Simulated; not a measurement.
Computed results, one entry a study.

```xyz
29
Lattice="2.862 0.000 0.000 -1.431 2.479 0.000 0.000 0.000 88.995" Properties=species:S:1:pos:R:3 subject="Al(111) / 4.5 Å / 7 layers Cd(0001) / 5.5 Å / Al(111) under bias" method="plane-wave DFT, PBE, PAW files; density and current solved under bias between two reservoirs (Landauer), atoms on ideal sites; PAW set soft_1" program="unnamed code" settings_of_one_run="cutoff 420 eV, 8×8×1 k-mesh, Fermi-Dirac occupations, smearing width 0.1 eV, lead face Al(111), film Cd(0001), film layers 7, gap left 4.5 Å, gap right 5.5 Å, PAW set soft 1" cost="2 runs, 11 min in all on 4 threads of Arm Neoverse V1, shared host (the runs of this entry)" notes="The program’s warnings: xc potential rough in thin density. On every other k-point the current without the probe differs by up to 19 % (at 0.5 V), so the mesh isn’t converged." conductance_at_0_v_with_the_probe="2.5e13 S/m²" current_density_at_0p5_v_with_the_probe="1.49e13 A/m²" voltage_drop_at_0p5_v_with_the_probe="0.491 V"
Al    0.000    0.000    7.000
Al    0.000    1.653    9.337
Al    1.431    0.826   11.674
Al    0.000    0.000   14.011
Al    0.000    1.653   16.348
Al    1.431    0.826   18.685
Al    0.000    0.000   21.023
Al    0.000    1.653   23.360
Al    1.431    0.826   25.697
Al    0.000    0.000   28.034
Al    0.000    1.653   30.371
Cd    1.431    0.826   34.871
Cd    0.000    1.653   37.913
Cd    1.431    0.826   40.955
Cd    0.000    1.653   43.997
Cd    1.431    0.826   47.040
Cd    0.000    1.653   50.082
Cd    1.431    0.826   53.124
Al    0.000    0.000   58.624
Al    0.000    1.653   60.961
Al    1.431    0.826   63.298
Al    0.000    0.000   65.635
Al    0.000    1.653   67.972
Al    1.431    0.826   70.309
Al    0.000    0.000   72.647
Al    0.000    1.653   74.984
Al    1.431    0.826   77.321
Al    0.000    0.000   79.658
Al    0.000    1.653   81.995
```

[Logs are printed without paths, hosts, clocks, repeated set-up lines and the standing remarks that a program may print on its own settings, such as how far it seeks lower states.]

[Hosts, paths, dates, database ids (printed as entryN), source tags and the programs' standing remarks are cut or masked in the printed files.]
